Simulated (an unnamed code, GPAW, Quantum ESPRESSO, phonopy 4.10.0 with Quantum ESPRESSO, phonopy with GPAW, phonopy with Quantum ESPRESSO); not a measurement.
## BeAgH3 (Pm-3m): frozen phonons in the unit cell

Wanted: relaxed cell and Γ modes of BeAgH3 (Pm-3m), from more than one program.

Calculated with Quantum ESPRESSO 7.5; DFT LDA, scalar-relativistic, plane waves, JTH PAW pseudopotentials (first level).

The structure was built from a prototype and need not be the compound's stable phase.

## 1. The starting structure

It takes space group Pm-3m (No. 221, cubic). The conventional cell has a = 3.528 Å, b = 3.528 Å, c = 3.528 Å, α = 90.00°, β = 90.00°, γ = 90.00°. Nearest to Ag lie 12 H at 2.49 Å. Be has 6 H at 1.76 Å nearest. Nearest to H lie 2 Be at 1.76 Å. Farther neighbours are not listed.

## 2. A first look

A cheap run with smearing and empty bands tells whether the crystal has a gap, which sets the smearing width and the k meshes later on.

This step: DFT LDA, scalar-relativistic, plane waves, PAW; PAW set soft_1 (unnamed code).

Contents of input.yaml:

```yaml
crystal:
  lattice:
    - [3.528, 0.0, 0.0]
    - [0.0, 3.528, 0.0]
    - [0.0, 0.0, 3.528]
  atoms:
    - { symbol: Ag, position: [0.0, 0.0, 0.0] }
    - { symbol: Be, position: [0.5, 0.5, 0.5] }
    - { symbol: H, position: [0.5, 0.5, 0.0] }
    - { symbol: H, position: [0.5, 0.0, 0.5] }
    - { symbol: H, position: [0.0, 0.5, 0.5] }
kpoints:
  mp_grid: { grid: [6, 6, 6] }
hamiltonian:
  xc: lda
  pseudopotentials: { kind: paw, paw: { folder: soft_1 }, xc_functional: pbe }
scf:
  occupations: { method: gaussian, width: 0.1 }
output:
  forces: true
  stress: true
  eigenvalues: true
```

The run is started by

```bash
$ dft run input.yaml --threads 4 --pin off --max-ram 9216MiB --backend cpu --events-out ev --progress --plain --runs-dir out
```

Numbers of over 12 decimals in the logs are rounded to 6 here.

What it wrote:

```text
Engine: dft, x86_64-unknown-linux-gnu
Pseudopotentials: kind: paw
Pseudopotential: Ag, paw, valence charge 19, recommended cutoff 420 eV (normal), soft_1/Ag.paw
Pseudopotential: Be, paw, valence charge 2, recommended cutoff 420 eV (normal), soft_1/Be.paw
Pseudopotential: H, paw, valence charge 1, recommended cutoff 420 eV (normal), soft_1/H.paw
Functional definition: SPW92
  exchange = slater_x
  correlation = pw_c
Crystal: 5 atoms, lattice volume = 43.912 Å³
Basis set: ecut = 420 eV, 847 PW (Γ)
Bands: 17, of which v1, the nominal top of the filled ones, is band 12 counted from 1 (11 counted from 0)
Symmetry: 48 space group operations
Space group: Pm-3m (ITA 221), of the structure as read, at distance tolerance 3.5e-5 Å
k-points: 20 of 216
Non-local potential: Ag, projectors of the file, l = 0: 3, l = 1: 2, l = 2: 2, l = 3: 1
Non-local potential: Be, projectors of the file, l = 0: 2, l = 1: 2, l = 2: 1
[...]
--- Forces (eV/Å), atoms counted from 1 ---
  atom   1  Ag    -0.00000000    -0.00000000    -0.00000000
  atom   2  Be    -0.00000000    -0.00000000     0.00000000
  atom   3  H      0.00000000    -0.00000000    -0.00000000
  atom   4  H      0.00000000    -0.00000000    -0.00000000
  atom   5  H      0.00000000     0.00000000     0.00000000
  max |Σ_I F_I| component: 1.20e-30 eV/Å
--- Stress (GPa, compression-positive) ---
      -12.557098       0.000000       0.000000
        0.000000     -12.557098       0.000000
        0.000000       0.000000     -12.557098
  P = ⅓ Tr σ = -12.5571 GPa (-125.571 kbar)
--- Band table (eV; the first three rows and the last of 20) ---
  k-point 0: bands = [... 8 lower, 4.1169, 4.1169, 8.2750, 8.2750, 9.9513, 9.9513, 9.9513, 12.6940, ... 1 higher]
  k-point 1: bands = [... 8 lower, 4.0013, 4.1253, 6.4675, 8.0910, 10.3635, 10.3635, 11.1420, 13.9728, ... 1 higher]
  k-point 2: bands = [... 8 lower, 3.7915, 4.1423, 5.0005, 7.6943, 11.3873, 11.3873, 11.7313, 16.2229, ... 1 higher]
  k-point 19: bands = [... 8 lower, 4.4273, 6.4734, 6.4734, 6.4734, 7.9084, 9.9916, 9.9916, 9.9916, ... 1 higher]
[key lines of the parts left out:]
SCF converged after 8 iterations
Free energy (F): -7590.549408 eV
Fermi energy:    8.120910 eV
```

The job ended after 1.2 s (4 threads of Intel Xeon 6975P-C (Granite Rapids), shared host; peak memory 0.35 GiB).

Worked out from the results:

| Item | Value |
| --- | --- |
| pressure | -12.56 GPa |
| volume per atom | 8.782 Å³ |
| gap on the k-mesh | 0 eV |

No gap opens on this mesh, so smearing is kept; the start stands at -13 GPa.

## 3. Relaxing the cell, Quantum ESPRESSO LDA

A level has its own equilibrium cell, which is sought here; levels that aren't relaxed below take the first one's cell. Plane waves with JTH PAW potentials: the basis doesn't move with the atoms and converges with the cutoff.

This step: DFT LDA, scalar-relativistic, plane waves, JTH PAW pseudopotentials (Quantum ESPRESSO 7.5).

Contents of relax.py:

```python
import os
import numpy as np
from ase.io import read, write
from ase.calculators.espresso import Espresso, EspressoProfile
from ase.constraints import FixSymmetry
from ase.optimize import BFGS
from ase.filters import FrechetCellFilter

def calculator(label):
    return Espresso(profile=EspressoProfile(command='mpirun -n 4 pw.x -nk 4', pseudo_dir=os.path.abspath('pseudo')), directory=label,
                    pseudopotentials={'Ag': 'Ag.upf', 'Be': 'Be.upf', 'H': 'H.upf'}, kpts=(10, 10, 10),
                    input_data=dict(ecutwfc=68.0, ecutrho=340.0, occupations='smearing', smearing='fd', degauss=0.00735, conv_thr=1e-10,
                                    mixing_beta=0.7, electron_maxstep=200, tprnfor=True, tstress=True))

atoms = read('POSCAR')
atoms.set_constraint(FixSymmetry(atoms, symprec=1e-3))
atoms.calc = calculator('relax')
opt = BFGS(FrechetCellFilter(atoms), trajectory='relax.traj')
if not opt.run(fmax=0.002, steps=80):
    raise RuntimeError('relaxation not converged')
print('cell', atoms.cell.cellpar().round(4), 'volume per atom', round(atoms.get_volume() / len(atoms), 4))
```

Contents of POSCAR:

```
Ag Be H 
 1.0000000000000000
     3.5280000000000000    0.0000000000000000    0.0000000000000000
     0.0000000000000000    3.5280000000000000    0.0000000000000000
     0.0000000000000000    0.0000000000000000    3.5280000000000000
 Ag  Be  H  
   1   1   3
Direct
  0.0000000000000000  0.0000000000000000  0.0000000000000000
  0.5000000000000000  0.5000000000000000  0.5000000000000000
  0.5000000000000000  0.5000000000000000  0.0000000000000000
  0.5000000000000000  0.0000000000000000  0.5000000000000000
  0.0000000000000000  0.5000000000000000  0.5000000000000000
```

The run is started by

```bash
$ python relax.py
```

What it wrote:

```text
[clock times left out]
Step          Energy          fmax
BFGS:    0    -5142.663638        0.689718
BFGS:    1    -5142.683644        0.672354
BFGS:    2    -5142.967626        0.264537
BFGS:    3    -5143.006991        0.062984
BFGS:    4    -5143.009497        0.004233
BFGS:    5    -5143.009484        0.000040
cell [ 3.3118  3.3118  3.3118 90.     90.     90.    ] volume per atom 7.2647
```

The steps of the relaxation:

```
step  energy less that of the first step (eV)  volume (Å³)
   1                                   0.0000        43.91
   2                                  -0.0200        43.65
   3                                  -0.3040        38.72
   4                                  -0.3434        35.82
   5                                  -0.3459        36.36
   6                                  -0.3458        36.32
```

```
conventional cell, symmetrised  before  after   change
                         a (Å)   3.528  3.312   -6.1 %
                         b (Å)   3.528  3.312   -6.1 %
                         c (Å)   3.528  3.312   -6.1 %
              volume (Å³/atom)    8.78   7.26  -17.3 %
```

The relaxed structure:

```cif
data_structure
_symmetry_space_group_name_H-M 'P 1'
_symmetry_Int_Tables_number 1
_cell_length_a 3.3118
_cell_length_b 3.3118
_cell_length_c 3.3118
_cell_angle_alpha 90.000
_cell_angle_beta 90.000
_cell_angle_gamma 90.000
_cell_volume 36.32
loop_
_atom_site_label
_atom_site_type_symbol
_atom_site_fract_x
_atom_site_fract_y
_atom_site_fract_z
_atom_site_occupancy
Ag1 Ag 0.00000 0.00000 0.00000 1
Be2 Be 0.50000 0.50000 0.50000 1
H3 H 0.50000 0.50000 0.00000 1
H4 H 0.50000 0.00000 0.50000 1
H5 H 0.00000 0.50000 0.50000 1
```

Worked out from the results:

```
volume per atom : 7.265 Å³
```

The cutoff is raised for this step, since the stress converges more slowly than the forces and a low one would shrink the cell.

## 4. Forces on displaced atoms, Quantum ESPRESSO LDA (own cell)

At the zone centre all cells move alike, so single atoms of the unit cell are moved, by 0.03 Å along the few directions that symmetry leaves unlike.

Contents of forces.py:

```python
import os
import numpy as np
from ase.io import read, write
from ase.calculators.espresso import Espresso, EspressoProfile
from glob import glob

def calculator(label):
    return Espresso(profile=EspressoProfile(command='mpirun -n 4 pw.x -nk 4', pseudo_dir=os.path.abspath('pseudo')), directory=label,
                    pseudopotentials={'Ag': 'Ag.upf', 'Be': 'Be.upf', 'H': 'H.upf'}, kpts=(10, 10, 10),
                    input_data=dict(ecutwfc=50.0, ecutrho=250.0, occupations='smearing', smearing='fd', degauss=0.00735, conv_thr=1e-10,
                                    mixing_beta=0.7, electron_maxstep=200, tprnfor=True, tstress=False))

forces = []
for name in sorted(glob('POSCAR-*')):
    atoms = read(name, format='vasp')
    atoms.calc = calculator(name.replace('POSCAR', 'disp'))
    forces.append(atoms.get_forces())
    print(name, 'energy', round(atoms.get_potential_energy(), 6), 'eV  largest force', round(float(abs(forces[-1]).max()), 5), 'eV/A', flush=True)
np.save('forces.npy', np.array(forces))
```

Contents of POSCAR:

```
Ag Be H 
 1.0000000000000000
     3.3117915999999989    0.0000000000000000    0.0000000000000000
     0.0000000000000000    3.3117915999999989    0.0000000000000000
     0.0000000000000000    0.0000000000000000    3.3117915999999989
 Ag  Be  H  
   1   1   3
Direct
  0.0000000000000000  0.0000000000000000  0.0000000000000000
  0.5000000000000000  0.5000000000000000  0.5000000000000000
  0.5000000000000000  0.5000000000000000  0.0000000000000000
  0.5000000000000000  0.0000000000000000  0.5000000000000000
  0.0000000000000000  0.5000000000000000  0.5000000000000000
```

Contents of displace.py:

```python
import phonopy
from phonopy.interface.calculator import read_crystal_structure, write_supercells_with_displacements

cell, info = read_crystal_structure('POSCAR', interface_mode='vasp')
ph = phonopy.Phonopy(cell, supercell_matrix=[1, 1, 1], primitive_matrix='P')
ph.generate_displacements(distance=0.03)
write_supercells_with_displacements('vasp', ph.supercell, ph.supercells_with_displacements)
ph.save('phonopy_disp.yaml')
print(len(ph.supercells_with_displacements), 'displaced supercells of', len(ph.supercell), 'atoms')
```

The run is started by

```bash
$ python displace.py
$ python forces.py
```

What it wrote:

```text
POSCAR-001 energy -5142.994831 eV  largest force 0.05849 eV/A
POSCAR-002 energy -5142.994021 eV  largest force 0.01017 eV/A
POSCAR-003 energy -5142.993419 eV  largest force 0.04139 eV/A
```

The largest force components lie between 0.010 and 0.058 eV/Å. The forces are taken at 50 Ry, well under the cutoff of the relaxation, so they carry a larger basis error.

## 5. From forces to phonons, Quantum ESPRESSO LDA (own cell)

Forces over shifts give the constants, symmetry fills in the rest, and the drift of the forces is removed so that the acoustic modes vanish at Γ.

Contents of phonons.py:

```python
import numpy as np
import phonopy

ph = phonopy.load('phonopy_disp.yaml', produce_fc=False, is_nac=False)
f = np.load('forces.npy')
ph.forces = f - f.mean(axis=1, keepdims=True)
ph.produce_force_constants()
ph.symmetrize_force_constants()
ph.run_qpoints([[0, 0, 0]])
print('THz', np.round(ph.qpoints.frequencies[0], 3))
ph.set_irreps([0, 0, 0], degeneracy_tolerance=0.05)
ph.show_irreps()
```

The run is started by

```bash
$ python phonons.py
```

What it wrote:

```text
THz [-13.078 -13.078 -13.078  -0.     -0.      0.      3.165   3.165   3.165
  20.157  20.157  20.157  32.027  32.027  32.027]

-------------------------------
  Irreducible representations
-------------------------------
q-point: [0. 0. 0.]
Point group: m-3m
Point group at q-point: m-3m

Original rotation matrices:

     1         2         3         4         5         6
 --------  --------  --------  --------  --------  --------
  1  0  0  -1  0  0   0 -1  0   0  1  0  -1  0  0   1  0  0
  0  1  0   0 -1  0   1  0  0  -1  0  0   0 -1  0   0  1  0
  0  0  1   0  0 -1   0  0  1   0  0 -1   0  0  1   0  0 -1

     7         8         9        10        11        12
 --------  --------  --------  --------  --------  --------
  0  1  0   0 -1  0   1  0  0  -1  0  0   0 -1  0   0  1  0
 -1  0  0   1  0  0   0 -1  0   0  1  0  -1  0  0   1  0  0
  0  0  1   0  0 -1   0  0 -1   0  0  1   0  0 -1   0  0  1

    13        14        15        16        17        18
 --------  --------  --------  --------  --------  --------
 -1  0  0   1  0  0   0  1  0   0 -1  0   0  0  1   0  0 -1
  0  1  0   0 -1  0   1  0  0  -1  0  0   1  0  0  -1  0  0
  0  0 -1   0  0  1   0  0 -1   0  0  1   0  1  0   0 -1  0

    19        20        21        22        23        24
 --------  --------  --------  --------  --------  --------
  0  0  1   0  0 -1   0  0  1   0  0 -1   0  0  1   0  0 -1
  0 -1  0   0  1  0  -1  0  0   1  0  0   0  1  0   0 -1  0
  1  0  0  -1  0  0   0 -1  0   0  1  0  -1  0  0   1  0  0

    25        26        27        28        29        30
 --------  --------  --------  --------  --------  --------
  0  0 -1   0  0  1   0  0 -1   0  0  1   0  0 -1   0  0  1
  1  0  0  -1  0  0   0 -1  0   0  1  0  -1  0  0   1  0  0
  0 -1  0   0  1  0  -1  0  0   1  0  0   0  1  0   0 -1  0

    31        32        33        34        35        36
 --------  --------  --------  --------  --------  --------
  0  0 -1   0  0  1   0  1  0   0 -1  0   1  0  0  -1  0  0
[...]
37        38        39        40        41        42
 --------  --------  --------  --------  --------  --------
[...]
43        44        45        46        47        48
 --------  --------  --------  --------  --------  --------
[...]
Transformation matrix:

 1.000  0.000  0.000
 0.000  1.000  0.000
 0.000  0.000  1.000

Rotation matrices after transformation matrix:

     E         i        C4        S4       C4^2       sgh
 --------  --------  --------  --------  --------  --------
[...]
C4        S4       C4^2       sgh       C2        sgd
 --------  --------  --------  --------  --------  --------
[...]
C4^2       sgh       C2        sgd       C3        S6
 --------  --------  --------  --------  --------  --------
[...]
C2        sgd       C3        S6        C4        S4
 --------  --------  --------  --------  --------  --------
[...]
C3        S6        C2        sgd       C3        S6
 --------  --------  --------  --------  --------  --------
[...]
C4        S4        C3        S6        C4        S4
 --------  --------  --------  --------  --------  --------
[...]
0  1  0   0 -1  0   0  0  1   0  0 -1   0  0  1   0  0 -1
  1  0  0  -1  0  0   1  0  0  -1  0  0   0 -1  0   0  1  0

    C3        S6        C2        sgd       C3        S6
 --------  --------  --------  --------  --------  --------
  0 -1  0   0  1  0  -1  0  0   1  0  0   0 -1  0   0  1  0
  0  0  1   0  0 -1   0  0  1   0  0 -1   0  0 -1   0  0  1
 -1  0  0   1  0  0   0  1  0   0 -1  0   1  0  0  -1  0  0

    C2        sgd       C3        S6        C4        S4
 --------  --------  --------  --------  --------  --------
 -1  0  0   1  0  0   0  1  0   0 -1  0   1  0  0  -1  0  0
  0  0 -1   0  0  1   0  0 -1   0  0  1   0  0 -1   0  0  1
  0 -1  0   0  1  0  -1  0  0   1  0  0   0  1  0   0 -1  0

Character table:

  1 ( -13.078): T1u
    ( 3,   0.0) ( 3, 180.0) ( 1,   0.0) ( 1, 180.0) ( 1, 180.0) ( 1,   0.0)
    ( 1,   0.0) ( 1, 180.0) ( 1, 180.0) ( 1,   0.0) ( 1, 180.0) ( 1,   0.0)
    ( 1, 180.0) ( 1,   0.0) ( 1, 180.0) ( 1,   0.0) ( 0,   0.0) ( 0,   0.0)
    ( 1, 180.0) ( 1,   0.0) ( 0,   0.0) ( 0,   0.0) ( 1,   0.0) ( 1, 180.0)
    ( 0,   0.0) ( 0,   0.0) ( 1, 180.0) ( 1,   0.0) ( 0,   0.0) ( 0,   0.0)
    ( 1,   0.0) ( 1, 180.0) ( 0,   0.0) ( 0,   0.0) ( 1,   0.0) ( 1, 180.0)
    ( 0,   0.0) ( 0,   0.0) ( 1, 180.0) ( 1,   0.0) ( 0,   0.0) ( 0,   0.0)
    ( 1, 180.0) ( 1,   0.0) ( 0,   0.0) ( 0,   0.0) ( 1,   0.0) ( 1, 180.0)

  4 (  -0.000): T1u
    ( 3,   0.0) ( 3, 180.0) ( 1,   0.0) ( 1, 180.0) ( 1, 180.0) ( 1,   0.0)
    ( 1,   0.0) ( 1, 180.0) ( 1, 180.0) ( 1,   0.0) ( 1, 180.0) ( 1,   0.0)
    ( 1, 180.0) ( 1,   0.0) ( 1, 180.0) ( 1,   0.0) ( 0,   0.0) ( 0,   0.0)
    ( 1, 180.0) ( 1,   0.0) ( 0,   0.0) ( 0,   0.0) ( 1,   0.0) ( 1, 180.0)
    ( 0,   0.0) ( 0,   0.0) ( 1, 180.0) ( 1,   0.0) ( 0,   0.0) ( 0,   0.0)
    ( 1,   0.0) ( 1, 180.0) ( 0,   0.0) ( 0,   0.0) ( 1,   0.0) ( 1, 180.0)
    ( 0,   0.0) ( 0,   0.0) ( 1, 180.0) ( 1,   0.0) ( 0,   0.0) ( 0,   0.0)
    ( 1, 180.0) ( 1,   0.0) ( 0,   0.0) ( 0,   0.0) ( 1,   0.0) ( 1, 180.0)

  7 (   3.165): T1u
[...]
10 (  20.157): T2u
[...]
13 (  32.027): T1u
    ( 3,   0.0) ( 3, 180.0) ( 1,   0.0) ( 1, 180.0) ( 1, 180.0) ( 1,   0.0)
    ( 1,   0.0) ( 1, 180.0) ( 1, 180.0) ( 1,   0.0) ( 1, 180.0) ( 1,   0.0)
    ( 1, 180.0) ( 1,   0.0) ( 1, 180.0) ( 1,   0.0) ( 0,   0.0) ( 0,   0.0)
    ( 1, 180.0) ( 1,   0.0) ( 0,   0.0) ( 0,   0.0) ( 1,   0.0) ( 1, 180.0)
    ( 0,   0.0) ( 0,   0.0) ( 1, 180.0) ( 1,   0.0) ( 0,   0.0) ( 0,   0.0)
    ( 1,   0.0) ( 1, 180.0) ( 0,   0.0) ( 0,   0.0) ( 1,   0.0) ( 1, 180.0)
    ( 0,   0.0) ( 0,   0.0) ( 1, 180.0) ( 1,   0.0) ( 0,   0.0) ( 0,   0.0)
    ( 1, 180.0) ( 1,   0.0) ( 0,   0.0) ( 0,   0.0) ( 1,   0.0) ( 1, 180.0)
```

Worked out from the results:

* highest optical zone-centre mode (no LO-TO term): 1068 cm⁻¹
* lowest optical zone-centre mode: -436.2 cm⁻¹

No LO-TO term; unit eigenvectors of the mass-weighted matrix. The modes at Γ (shares of kinetic energy by element, %) (negative means imaginary):

```
mode  frequency (cm⁻¹)  symmetry  Ag %  Be %  H %
   1            -436.2       T1u     3     0   97
   2            -436.2       T1u     3     0   97
   3            -436.2       T1u     3     0   97
   4               0.0       T1u    90     8    3
   5               0.0       T1u    90     8    3
   6               0.0       T1u    90     8    3
   7             105.6       T1u     7    92    1
   8             105.6       T1u     7    92    1
   9             105.6       T1u     7    92    1
  10             672.4       T2u     0     0  100
  11             672.4       T2u     0     0  100
  12             672.4       T2u     0     0  100
  13            1068.3       T1u     0     0  100
  14            1068.3       T1u     0     0  100
  15            1068.3       T1u     0     0  100
```

Displacements in mode 1 (-436.2 cm⁻¹), the largest set to 1:
```
Ag1  0.00  0.01 -0.02
Be2  0.00 -0.01  0.02
H3   0.00 -0.28  1.00
H4   0.00 -0.46  0.61
H5   0.00 -0.28  0.61
```

Displacements in mode 7 (105.6 cm⁻¹), the largest set to 1:
```
Ag1  0.00 -0.08 -0.05
Be2  0.02  1.00  0.65
H3   0.00 -0.13 -0.16
H4   0.00 -0.25 -0.08
H5  -0.01 -0.13 -0.08
```

The lowest optical mode at Γ is imaginary, 436i cm⁻¹.

## 6. The level's own cell, GPAW LDA

A level has its own equilibrium cell, which is sought here; levels that aren't relaxed below take the first one's cell. Plane waves don't move with the atoms and converge with the cutoff; the PAW setups add fixed atomic parts.

This step: DFT LDA, scalar-relativistic, plane waves, GPAW PAW setups (GPAW 26.7.0).

Contents of relax.py:

```python
import os
import numpy as np
from ase.io import read, write
from gpaw import GPAW, PW, FermiDirac
from ase.constraints import FixSymmetry
from ase.optimize import BFGS
from ase.filters import FrechetCellFilter

def calculator(label):
    return GPAW(mode=PW(850), xc='LDA', kpts={'size': (10, 10, 10), 'gamma': True}, occupations=FermiDirac(0.1),
                convergence={'forces': 1e-4, 'density': 1e-7}, maxiter=200, txt=label + '.txt')

atoms = read('POSCAR')
atoms.set_constraint(FixSymmetry(atoms, symprec=1e-3))
atoms.calc = calculator('relax')
opt = BFGS(FrechetCellFilter(atoms), trajectory='relax.traj')
if not opt.run(fmax=0.002, steps=80):
    raise RuntimeError('relaxation not converged')
print('cell', atoms.cell.cellpar().round(4), 'volume per atom', round(atoms.get_volume() / len(atoms), 4))
```

POSCAR is that of step 4.

The run is started by

```bash
$ mpirun -n 4 gpaw python relax.py
```

What it wrote:

```text
[clock times left out]
Step          Energy          fmax
BFGS:    0      -16.198059        0.026520
BFGS:    1      -16.198088        0.025502
BFGS:    2      -16.198477        0.000179
cell [ 3.3183  3.3183  3.3183 90.     90.     90.    ] volume per atom 7.3079
cell [ 3.3183  3.3183  3.3183 90.     90.     90.    ] volume per atom 7.3079
cell [ 3.3183  3.3183  3.3183 90.     90.     90.    ] volume per atom 7.3079
cell [ 3.3183  3.3183  3.3183 90.     90.     90.    ] volume per atom 7.3079
```

Step by step:

```
step  energy less that of the first step (eV)  volume (Å³)
   1                                   0.0000        36.32
   2                                   0.0000        36.33
   3                                  -0.0004        36.54
```

```
conventional cell, symmetrised  before  after  change
                         a (Å)   3.312  3.318  +0.2 %
                         b (Å)   3.312  3.318  +0.2 %
                         c (Å)   3.312  3.318  +0.2 %
              volume (Å³/atom)    7.26   7.31  +0.6 %
```

Final coordinates:

```
Ag Be H
1.0
     3.31834    0.00000    0.00000
     0.00000    3.31834    0.00000
     0.00000    0.00000    3.31834
Ag Be H
1 1 3
Direct
  0.00000 0.00000 0.00000
  0.50000 0.50000 0.50000
  0.50000 0.50000 0.00000
  0.50000 0.00000 0.50000
  0.00000 0.50000 0.50000
```

Numbers from this step:

| Item | Value |
| --- | --- |
| volume per atom | 7.308 Å³ |

Its volume is 0.6 % above that of the first level. The cutoff is raised for this step, since the stress converges more slowly than the forces and a low one would shrink the cell.

[end of part 1 of 3]

[Host names and launcher messages were left out of these logs when they were recorded.]

[Logs are printed without paths, hosts, clocks, repeated set-up lines and the standing remarks that a program may print on its own settings, such as how far it seeks lower states.]

[Hosts, paths, dates, database ids (printed as entryN), source tags and the programs' standing remarks are cut or masked in the printed files.]
